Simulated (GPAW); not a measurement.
**A carbon nanotube (3, 3); atoms of 3 repeats displaced at random: a series of junctions**

How does transport respond as one structural variable is stepped? The junctions: a carbon nanotube (3, 3); atoms of 3 repeats displaced at random.

Main program and level: GPAW 26.7.0; GPAW LCAO, PAW setups; Landauer transmission from Green's functions with principal layers (ASE), zero bias.

## 1. The structure

The cell holds 132 atoms: 132 C. Its edges and angles: a = 12.068 Å, b = 12.068 Å, c = 27.055 Å, α = 90.0°, β = 90.0°, γ = 90.0°. Regions: left lead, 48 atoms (48 C); channel, 36 atoms (36 C); right lead, 48 atoms (48 C). Vacuum lies along a and b. The structure is stacked along c, and the current runs across the ab planes.

## 2. Junction, displacement 0.02 Å

The structure changes from member to member while basis and functional stay, so that the trend is less open to errors of the level than any single value.

run.py

```python
import json
import numpy as np
from ase import Atoms
from ase.transport.calculators import TransportCalculator
from gpaw import GPAW, FermiDirac
from gpaw.lcao.tools import get_lcao_hamiltonian
from scipy.linalg import eigh

# The junction with lead layers at both ends, along the third cell vector
device = Atoms(
    ['C', 'C', 'C', 'C', 'C', 'C', 'C', 'C', 'C', 'C', 'C', 'C', 'C', 'C', 'C', 'C', 'C', 'C', 'C', 'C', 'C', 'C', 'C', 'C', 'C', 'C', 'C', 'C', 'C', 'C', 'C', 'C', 'C', 'C', 'C', 'C', 'C', 'C', 'C', 'C', 'C', 'C', 'C', 'C', 'C', 'C', 'C', 'C', 'C', 'C', 'C', 'C', 'C', 'C', 'C', 'C', 'C', 'C', 'C', 'C', 'C', 'C', 'C', 'C', 'C', 'C', 'C', 'C', 'C', 'C', 'C', 'C', 'C', 'C', 'C', 'C', 'C', 'C', 'C', 'C', 'C', 'C', 'C', 'C', 'C', 'C', 'C', 'C', 'C', 'C', 'C', 'C', 'C', 'C', 'C', 'C', 'C', 'C', 'C', 'C', 'C', 'C', 'C', 'C', 'C', 'C', 'C', 'C', 'C', 'C', 'C', 'C', 'C', 'C', 'C', 'C', 'C', 'C', 'C', 'C', 'C', 'C', 'C', 'C', 'C', 'C', 'C', 'C', 'C', 'C', 'C', 'C'],
    positions=[
        [4.12267, 6.72967, 0.61488],
        [5.01700, 7.79550, 0.61488],
        [5.01700, 4.27250, 0.61488],
        [6.38720, 4.03090, 0.61488],
        [7.59213, 7.34143, 0.61488],
        [8.06800, 6.03400, 0.61488],
        [4.00000, 6.03400, 1.84463],
        [4.47587, 4.72657, 1.84463],
        [5.68080, 8.03710, 1.84463],
        [7.05100, 7.79550, 1.84463],
        [7.05100, 4.27250, 1.84463],
        [7.94534, 5.33833, 1.84463],
        [4.12267, 6.72967, 3.07439],
        [5.01700, 7.79550, 3.07439],
        [5.01700, 4.27250, 3.07439],
        [6.38720, 4.03090, 3.07439],
        [7.59213, 7.34143, 3.07439],
        [8.06800, 6.03400, 3.07439],
        [4.00000, 6.03400, 4.30415],
        [4.47587, 4.72657, 4.30415],
        [5.68080, 8.03710, 4.30415],
        [7.05100, 7.79550, 4.30415],
        [7.05100, 4.27250, 4.30415],
        [7.94534, 5.33833, 4.30415],
        [4.12267, 6.72967, 5.53390],
        [5.01700, 7.79550, 5.53390],
        [5.01700, 4.27250, 5.53390],
        [6.38720, 4.03090, 5.53390],
        [7.59213, 7.34143, 5.53390],
        [8.06800, 6.03400, 5.53390],
[... 96 atom lines left out ...]
        [4.00000, 6.03400, 26.43976],
        [4.47587, 4.72657, 26.43976],
        [5.68080, 8.03710, 26.43976],
        [7.05100, 7.79550, 26.43976],
        [7.05100, 4.27250, 26.43976],
        [7.94534, 5.33833, 26.43976]],
    cell=[[12.068, 0.0, 0.0], [0.0, 12.068, 0.0], [0.0, 0.0, 27.05463]],
    pbc=True)

# One principal layer of the lead: the first 36 atoms of the device
lead = Atoms(
    ['C', 'C', 'C', 'C', 'C', 'C', 'C', 'C', 'C', 'C', 'C', 'C', 'C', 'C', 'C', 'C', 'C', 'C', 'C', 'C', 'C', 'C', 'C', 'C', 'C', 'C', 'C', 'C', 'C', 'C', 'C', 'C', 'C', 'C', 'C', 'C'],
    positions=[
        [4.12267, 6.72967, 0.61488],
        [5.01700, 7.79550, 0.61488],
        [5.01700, 4.27250, 0.61488],
        [6.38720, 4.03090, 0.61488],
        [7.59213, 7.34143, 0.61488],
        [8.06800, 6.03400, 0.61488],
        [4.00000, 6.03400, 1.84463],
        [4.47587, 4.72657, 1.84463],
        [5.68080, 8.03710, 1.84463],
        [7.05100, 7.79550, 1.84463],
        [7.05100, 4.27250, 1.84463],
        [7.94534, 5.33833, 1.84463],
        [4.12267, 6.72967, 3.07439],
        [5.01700, 7.79550, 3.07439],
        [5.01700, 4.27250, 3.07439],
        [6.38720, 4.03090, 3.07439],
        [7.59213, 7.34143, 3.07439],
        [8.06800, 6.03400, 3.07439],
        [4.00000, 6.03400, 4.30415],
        [4.47587, 4.72657, 4.30415],
        [5.68080, 8.03710, 4.30415],
        [7.05100, 7.79550, 4.30415],
        [7.05100, 4.27250, 4.30415],
        [7.94534, 5.33833, 4.30415],
        [4.12267, 6.72967, 5.53390],
        [5.01700, 7.79550, 5.53390],
        [5.01700, 4.27250, 5.53390],
        [6.38720, 4.03090, 5.53390],
        [7.59213, 7.34143, 5.53390],
        [8.06800, 6.03400, 5.53390],
        [4.00000, 6.03400, 6.76366],
        [4.47587, 4.72657, 6.76366],
        [5.68080, 8.03710, 6.76366],
        [7.05100, 7.79550, 6.76366],
        [7.05100, 4.27250, 6.76366],
        [7.94534, 5.33833, 6.76366]],
    cell=[[12.068, 0.0, 0.0], [0.0, 12.068, 0.0], [0.0, 0.0, 7.37854]],
    pbc=True)

settings = dict(mode='lcao', basis='szp(dzp)', xc='PBE', h=0.2,
                occupations=FermiDirac(0.1), maxiter=250,
                mixer=dict(beta=0.1, nmaxold=8, weight=100.0),
                convergence=dict(density=0.0001))
energies = np.arange(-2, 2 + 1e-9, 0.05)
eta = 0.0001
n1, n2 = 1, 1
# k and -k transmit alike, so half of the mesh across the current serves
mesh = [(i, j) for i in range(n1) for j in range(n2) if (i, j) <= (-i % n1, -j % n2)]
weights = np.array([1 if (i, j) == (-i % n1, -j % n2) else 2 for i, j in mesh]) / (n1 * n2)

# [... helper functions left out ...]
fermi_lead = ground_state(lead, (1, 1, 15), 'lead.txt')
fermi_device = ground_state(device, (1, 1, 3), 'device.txt')
# [... loop over the mesh left out, but for ...]
        # Shift the lead onto the potential of the device's first layer
        shift = ((H[:, 0, 0] - H0[:, 0, 0]) / S0[0, 0]).real.mean()
# [...]
kT = 8.617333e-5 * 500
bias = [0.1, 0.2, 0.5, 1.0, 1.5, 2.0]
# [... integrals and printing left out ...]
```

On the command line:

```
$ OMP_NUM_THREADS=1 OPENBLAS_NUM_THREADS=1 python run.py
```

What it wrote:

```text
basis functions: device 1188, principal layer 324
Fermi level: lead -2.5809 eV, device -2.5886 eV; lead shifted by 0.0001 eV
largest coupling past the next layer 5.02e-15 eV, largest misfit of the first layer 0.012 eV
  E-E_F (eV)   T (one spin)  [channel counts left out]
    -2.000    9.9401e-01
    -1.950    9.9392e-01
    -1.900    9.9384e-01
    -1.850    9.9379e-01
    -1.800    9.9375e-01
    -1.750    9.9374e-01
    -1.700    9.9376e-01
    -1.650    9.9380e-01
    -1.600    9.9388e-01
    -1.550    9.9398e-01
    -1.500    9.9412e-01
    -1.450    9.9429e-01
    -1.400    9.9451e-01
    -1.350    9.9477e-01
    -1.300    9.9514e-01
    -1.250    9.9582e-01
[...]
1.650    4.7632e+00
     1.700    4.7630e+00
     1.750    4.7636e+00
     1.800    4.7643e+00
     1.850    4.7653e+00
     1.900    4.7668e+00
     1.950    4.7685e+00
     2.000    4.7707e+00
conductance at 500 K: 1.9306 G0 a cell; thermopower -0.06127 uV/K
current from the zero-bias T(E) at 0.1 V: 14.985 uA
current from the zero-bias T(E) at 0.2 V: 30.081 uA
current from the zero-bias T(E) at 0.5 V: 75.706 uA
current from the zero-bias T(E) at 1.0 V: 151.36 uA
current from the zero-bias T(E) at 1.5 V: 229.32 uA
current from the zero-bias T(E) at 2.0 V: 352.4 uA
```

The job ended after 8.8 min (1 thread of Intel Xeon 6975P-C (Granite Rapids), shared host; peak memory 2.1 GiB).

Numbers from this step:

```yaml
conductance: 1.931 G₀
largest_coupling_past_the_next_principal_layer: 5.02e-15 eV
largest_misfit_of_the_first_principal_layer: 0.01218 eV
shift_that_aligns_the_lead: 1.10e-4 eV
basis_functions_of_the_junction: 1188
basis_functions_of_a_principal_layer: 324
transmission_at_the_fermi_level_one_spin: 1.824
```

One spin. Transmission, zone mean against energy, zero at the Fermi level:

energy (eV), transmission, zone mean and a bar from the least value:
```
   -2.000       0.99 
   -1.800       0.99 
   -1.600       0.99 
   -1.400       0.99 
   -1.200       1.74 #####
   -1.000       1.92 ######
   -0.800       1.93 ######
   -0.600       1.94 ######
   -0.400       1.95 #######
   -0.200       1.97 #######
    0.000       1.82 ######
    0.200       1.97 #######
    0.400       1.95 #######
    0.600       1.91 ######
    0.800       3.77 ###################
    1.000       5.37 ##############################
    1.200       4.79 ##########################
    1.400       4.76 ##########################
    1.600       4.76 ##########################
    1.800       4.76 ##########################
    2.000       4.77 ##########################
```

Not self-consistent under bias; the bias window is split evenly. Current through one cell, from the zero-bias transmission against bias:

| bias (V) | current through one cell, from the zero-bias transmission (μA) |
| --- | --- |
| 0.100 | 15.0 |
| 0.200 | 30.1 |
| 0.500 | 75.7 |
| 1.000 | 151 |
| 1.500 | 229 |
| 2.000 | 352 |

Transmission of the three most open eigenchannels against energy, zero at the Fermi level:

| energy (eV) | channel 1 | channel 2 | channel 3 |
| --- | --- | --- | --- |
| -2.000 | 0.994 | 6.1e-11 | 3.6e-11 |
| -1.800 | 0.994 | 1.1e-12 | 0 |
| -1.600 | 0.994 | 0 | 0 |
| -1.400 | 0.995 | 0 | 0 |
| -1.200 | 0.994 | 0.749 | 0 |
| -1.000 | 0.997 | 0.925 | 0 |
| -0.800 | 0.998 | 0.932 | 0 |
| -0.600 | 0.998 | 0.943 | 0 |
| -0.400 | 0.999 | 0.955 | 0 |
| -0.200 | 0.997 | 0.969 | 0 |
| 0.000 | 0.938 | 0.886 | 0 |
| 0.200 | 0.996 | 0.973 | 0 |
| 0.400 | 0.998 | 0.951 | 2.9e-12 |
| 0.600 | 0.998 | 0.912 | 1.6e-10 |
| 0.800 | 0.986 | 0.913 | 0.810 |
| 1.000 | 0.997 | 0.983 | 0.973 |
| 1.200 | 0.998 | 0.988 | 0.967 |
| 1.400 | 0.998 | 0.997 | 0.958 |
| 1.600 | 0.998 | 0.997 | 0.955 |
| 1.800 | 0.998 | 0.996 | 0.955 |
| 2.000 | 0.998 | 0.995 | 0.955 |

Couplings past the next layer reach 5.0e-15 eV, small enough to drop; the matrix elements of the cell's first layer differ from the bulk lead's by up to 0.012 eV. That layer keeps its own values in the calculation, and only beyond it is the lead taken as perfect. The Fermi levels of lead and junction count from different zeros of potential, one for each periodic cell; with both set to zero, the small remaining shift is what aligns them. By hand: G = 1.931 × 77.48 μS = 150 μS, a resistance of 6.69 kΩ; at 0.1 V a linear junction would pass 15.0 μA, and the integral over the bias window gives 15.0 μA.

## 3. Junction: displacement = 0.05

run.py is that of step 2.

Atom lines that are left out differ too.

What it wrote:

```text
basis functions: device 1188, principal layer 324
Fermi level: lead -2.5809 eV, device -2.6058 eV; lead shifted by 0.0042 eV
largest coupling past the next layer 5.33e-15 eV, largest misfit of the first layer 0.023 eV
  E-E_F (eV)   T (one spin)  [channel counts left out]
    -2.000    9.6910e-01
    -1.950    9.7010e-01
    -1.900    9.6966e-01
    -1.850    9.6914e-01
    -1.800    9.6872e-01
    -1.750    9.6847e-01
    -1.700    9.6839e-01
    -1.650    9.6850e-01
    -1.600    9.6881e-01
    -1.550    9.6934e-01
    -1.500    9.7010e-01
    -1.450    9.7111e-01
    -1.400    9.7240e-01
    -1.350    9.7391e-01
    -1.300    9.7294e-01
    -1.250    9.6552e-01
[...]
1.650    3.8158e+00
     1.700    3.8336e+00
     1.750    3.8514e+00
     1.800    3.8658e+00
     1.850    3.8791e+00
     1.900    3.8920e+00
     1.950    3.9047e+00
     2.000    3.9174e+00
conductance at 500 K: 1.8639 G0 a cell; thermopower -0.3863 uV/K
current from the zero-bias T(E) at 0.1 V: 14.437 uA
current from the zero-bias T(E) at 0.2 V: 28.848 uA
current from the zero-bias T(E) at 0.5 V: 71.687 uA
current from the zero-bias T(E) at 1.0 V: 140.59 uA
current from the zero-bias T(E) at 1.5 V: 203.81 uA
current from the zero-bias T(E) at 2.0 V: 291.78 uA
```

The job ended after 10 min (1 thread; peak memory 2.2 GiB).

Numbers from this step:

- conductance: 1.864 G₀
- largest coupling past the next principal layer: 5.33e-15 eV
- largest misfit of the first principal layer: 0.02309 eV
- shift that aligns the lead: 0.004241 eV
- transmission at the Fermi level (one spin): 1.869

One spin. Table of transmission, zone mean by energy, zero at the Fermi level:

| energy (eV) | transmission, zone mean |
| --- | --- |
| -2.000 | 0.969 |
| -1.800 | 0.969 |
| -1.600 | 0.969 |
| -1.400 | 0.972 |
| -1.200 | 1.25 |
| -1.000 | 1.66 |
| -0.800 | 1.69 |
| -0.600 | 1.72 |
| -0.400 | 1.77 |
| -0.200 | 1.83 |
| 0.000 | 1.87 |
| 0.050 | 1.87 |
| 0.200 | 1.85 |
| 0.400 | 1.77 |
| 0.600 | 1.65 |
| 0.800 | 1.96 |
| 1.000 | 3.83 |
| 1.150 | 3.92 |
| 1.200 | 3.69 |
| 1.400 | 3.61 |
| 1.600 | 3.79 |
| 1.800 | 3.87 |
| 2.000 | 3.92 |

Not self-consistent under bias; the bias window is split evenly. Current through one cell, from the zero-bias transmission against bias:

| bias (V) | current through one cell, from the zero-bias transmission (μA) |
| --- | --- |
| 0.100 | 14.4 |
| 0.200 | 28.8 |
| 0.500 | 71.7 |
| 1.000 | 141 |
| 1.500 | 204 |
| 2.000 | 292 |

Table of transmission of the three most open eigenchannels by energy, zero at the Fermi level:

| energy (eV) | channel 1 | channel 2 | channel 3 |
| --- | --- | --- | --- |
| -2.00 | 0.969 | 1.2e-9 | 9.0e-11 |
| -1.90 | 0.970 | 3.3e-11 | 7.4e-12 |
| -1.80 | 0.969 | 3.7e-12 | 1.2e-12 |
| -1.70 | 0.968 | 0 | 0 |
| -1.55 | 0.969 | 0 | 0 |
| -1.45 | 0.971 | 0 | 0 |
| -1.35 | 0.974 | 1.2e-11 | 0 |
| -1.25 | 0.966 | 1.8e-7 | 0 |
| -1.15 | 0.982 | 0.472 | 0 |
| -1.05 | 0.987 | 0.637 | 0 |
| -0.90 | 0.987 | 0.697 | 0 |
| -0.80 | 0.988 | 0.705 | 0 |
| -0.70 | 0.991 | 0.714 | 0 |
| -0.60 | 0.993 | 0.729 | 0 |
| -0.50 | 0.996 | 0.750 | 0 |
| -0.40 | 0.997 | 0.777 | 0 |
| -0.25 | 0.994 | 0.823 | 0 |
| -0.15 | 0.990 | 0.854 | 0 |
| -0.05 | 0.985 | 0.877 | 0 |
| 0.00 | 0.984 | 0.885 | 0 |
| 0.05 | 0.984 | 0.886 | 0 |
| 0.15 | 0.988 | 0.874 | 0 |
| 0.25 | 0.995 | 0.843 | 0 |
| 0.40 | 0.998 | 0.773 | 4.4e-12 |
| 0.50 | 0.995 | 0.715 | 3.0e-11 |
| 0.60 | 0.989 | 0.664 | 5.1e-10 |
| 0.70 | 0.850 | 0.0875 | 2.0e-6 |
| 0.80 | 0.910 | 0.659 | 0.329 |
| 0.90 | 0.997 | 0.888 | 0.714 |
| 1.05 | 0.997 | 0.864 | 0.844 |
| 1.15 | 0.991 | 0.887 | 0.823 |
| 1.25 | 0.998 | 0.875 | 0.800 |
| 1.35 | 0.997 | 0.908 | 0.802 |
| 1.45 | 0.985 | 0.942 | 0.754 |
| 1.55 | 0.984 | 0.973 | 0.747 |
| 1.70 | 0.987 | 0.980 | 0.757 |
| 1.80 | 0.988 | 0.981 | 0.768 |
| 1.90 | 0.990 | 0.981 | 0.776 |
| 2.00 | 0.991 | 0.982 | 0.781 |

The conductance, 1.86 G₀, lies 3.5 % below that of the member before.

## 4. Junction: displacement = 0.08

run.py is that of step 3.

Atom lines that are left out differ too.

What it wrote:

```text
basis functions: device 1188, principal layer 324
Fermi level: lead -2.5809 eV, device -2.6312 eV; lead shifted by 0.0096 eV
largest coupling past the next layer 5.02e-15 eV, largest misfit of the first layer 0.041 eV
  E-E_F (eV)   T (one spin)  [channel counts left out]
    -2.000    7.7540e-01
    -1.950    7.8785e-01
    -1.900    4.8961e-01
[...]
1.950    2.9583e+00
     2.000    3.0095e+00
conductance at 500 K: 1.6948 G0 a cell; thermopower -0.9366 uV/K
current from the zero-bias T(E) at 0.1 V: 13.124 uA
current from the zero-bias T(E) at 0.2 V: 26.203 uA
current from the zero-bias T(E) at 0.5 V: 64.761 uA
current from the zero-bias T(E) at 1.0 V: 124.52 uA
current from the zero-bias T(E) at 1.5 V: 172.05 uA
current from the zero-bias T(E) at 2.0 V: 236.88 uA
```

Wall time 10 min (1 thread); peak memory 2.1 GiB.

The conductance, 1.69 G₀, lies 9.1 % below that of the member before.

## 5. Member of the series: displacement = 0.12

run.py is that of step 4.

Atom lines that are left out differ too.

What it wrote:

```text
basis functions: device 1188, principal layer 324
Fermi level: lead -2.5809 eV, device -2.6780 eV; lead shifted by 0.0140 eV
largest coupling past the next layer 5.02e-15 eV, largest misfit of the first layer 0.075 eV
  E-E_F (eV)   T (one spin)  [channel counts left out]
    -2.000    8.9162e-01
    -1.950    8.5425e-01
    -1.900    1.3446e-01
[...]
1.950    2.1375e+00
     2.000    2.1103e+00
conductance at 500 K: 1.4 G0 a cell; thermopower -0.4891 uV/K
current from the zero-bias T(E) at 0.1 V: 10.837 uA
current from the zero-bias T(E) at 0.2 V: 21.61 uA
current from the zero-bias T(E) at 0.5 V: 52.694 uA
current from the zero-bias T(E) at 1.0 V: 94.086 uA
current from the zero-bias T(E) at 1.5 V: 128.52 uA
current from the zero-bias T(E) at 2.0 V: 175.94 uA
```

It took 11 min on 1 thread; peak memory 2.2 GiB.

The conductance, 1.40 G₀, lies 17 % below that of the member before.

## 6. Member of the series: displacement = 0.16

run.py is that of step 5.

Atom lines that are left out differ too.

What it wrote:

```text
basis functions: device 1188, principal layer 324
Fermi level: lead -2.5809 eV, device -2.7387 eV; lead shifted by 0.0223 eV
largest coupling past the next layer 5.02e-15 eV, largest misfit of the first layer 0.112 eV
  E-E_F (eV)   T (one spin)  [channel counts left out]
    -2.000    2.5485e-01
    -1.950    6.2550e-01
    -1.900    7.6703e-01
[...]
1.950    1.7605e+00
     2.000    1.7592e+00
conductance at 500 K: 0.95208 G0 a cell; thermopower 14.59 uV/K
current from the zero-bias T(E) at 0.1 V: 7.3596 uA
current from the zero-bias T(E) at 0.2 V: 14.623 uA
current from the zero-bias T(E) at 0.5 V: 35.626 uA
current from the zero-bias T(E) at 1.0 V: 68.534 uA
current from the zero-bias T(E) at 1.5 V: 98.206 uA
current from the zero-bias T(E) at 2.0 V: 132.05 uA
```

Wall time 11 min (1 thread); peak memory 2.2 GiB.

The conductance, 0.952 G₀, lies 32 % below that of the member before.

## 7. Side by side

Times are for 1 thread of Intel Xeon 6975P-C (Granite Rapids), shared host. Results by setting:

| no. | displacement (Å) | conductance (G₀) | time | memory (GiB) |
| --- | --- | --- | --- | --- |
| 1 | 0.02 | 1.931 | 8.8 min | 2.1 |
| 2 | 0.05 | 1.864 | 10 min | 2.2 |
| 3 | 0.08 | 1.695 | 10 min | 2.1 |
| 4 | 0.12 | 1.400 | 11 min | 2.2 |
| 5 | 0.16 | 0.9521 | 11 min | 2.2 |

The runs together. Transmission, zone mean against energy, zero at the Fermi level:

| energy (eV) | 0.02 | 0.05 | 0.08 | 0.12 | 0.16 |
| --- | --- | --- | --- | --- | --- |
| -2.0000 | 0.994 | 0.969 | 0.775 | 0.892 | 0.255 |
| -1.7500 | 0.994 | 0.968 | 0.945 | 0.504 | 0.00202 |
| -1.5000 | 0.994 | 0.970 | 0.930 | 0.935 | 0.378 |
| -1.2500 | 0.996 | 0.966 | 0.943 | 0.802 | 0.727 |
| -1.0000 | 1.92 | 1.66 | 1.39 | 1.13 | 0.587 |
| -0.7500 | 1.93 | 1.70 | 1.44 | 1.20 | 1.05 |
| -0.5000 | 1.95 | 1.75 | 1.50 | 1.22 | 1.08 |
| -0.2500 | 1.96 | 1.82 | 1.61 | 1.32 | 1.10 |
| 0.0000 | 1.82 | 1.87 | 1.70 | 1.41 | 0.972 |
| 0.0500 | 1.97 | 1.87 | 1.71 | 1.41 | 0.906 |
| 0.2500 | 1.97 | 1.84 | 1.65 | 1.28 | 0.652 |
| 0.5000 | 1.93 | 1.71 | 1.46 | 0.616 | 0.537 |
| 0.7500 | 1.88 | 0.906 | 1.08 | 0.565 | 0.302 |
| 1.0000 | 5.37 | 3.83 | 2.65 | 1.79 | 1.44 |
| 1.1500 | 5.17 | 3.92 | 2.77 | 1.90 | 1.54 |
| 1.2500 | 4.58 | 3.81 | 2.47 | 1.46 | 1.22 |
| 1.5000 | 4.76 | 3.63 | 2.85 | 1.70 | 1.42 |
| 1.7500 | 4.76 | 3.85 | 2.64 | 2.10 | 1.72 |
| 2.0000 | 4.77 | 3.92 | 3.01 | 2.11 | 1.76 |

The runs together. Table of current through one cell, from the zero-bias transmission by bias:

| bias (V) | 0.02 (μA) | 0.05 (μA) | 0.08 (μA) | 0.12 (μA) | 0.16 (μA) |
| --- | --- | --- | --- | --- | --- |
| 0.100 | 15.0 | 14.4 | 13.1 | 10.8 | 7.36 |
| 0.200 | 30.1 | 28.8 | 26.2 | 21.6 | 14.6 |
| 0.500 | 75.7 | 71.7 | 64.8 | 52.7 | 35.6 |
| 1.000 | 151 | 141 | 125 | 94.1 | 68.5 |
| 1.500 | 229 | 204 | 172 | 129 | 98.2 |
| 2.000 | 352 | 292 | 237 | 176 | 132 |

(Continued in part 2 of 2.)

[Logs are printed without paths, hosts, clocks, repeated set-up lines and the standing remarks that a program may print on its own settings, such as how far it seeks lower states.]

[Hosts, paths, dates, database ids (printed as entryN), source tags and the programs' standing remarks are cut or masked in the printed files.]
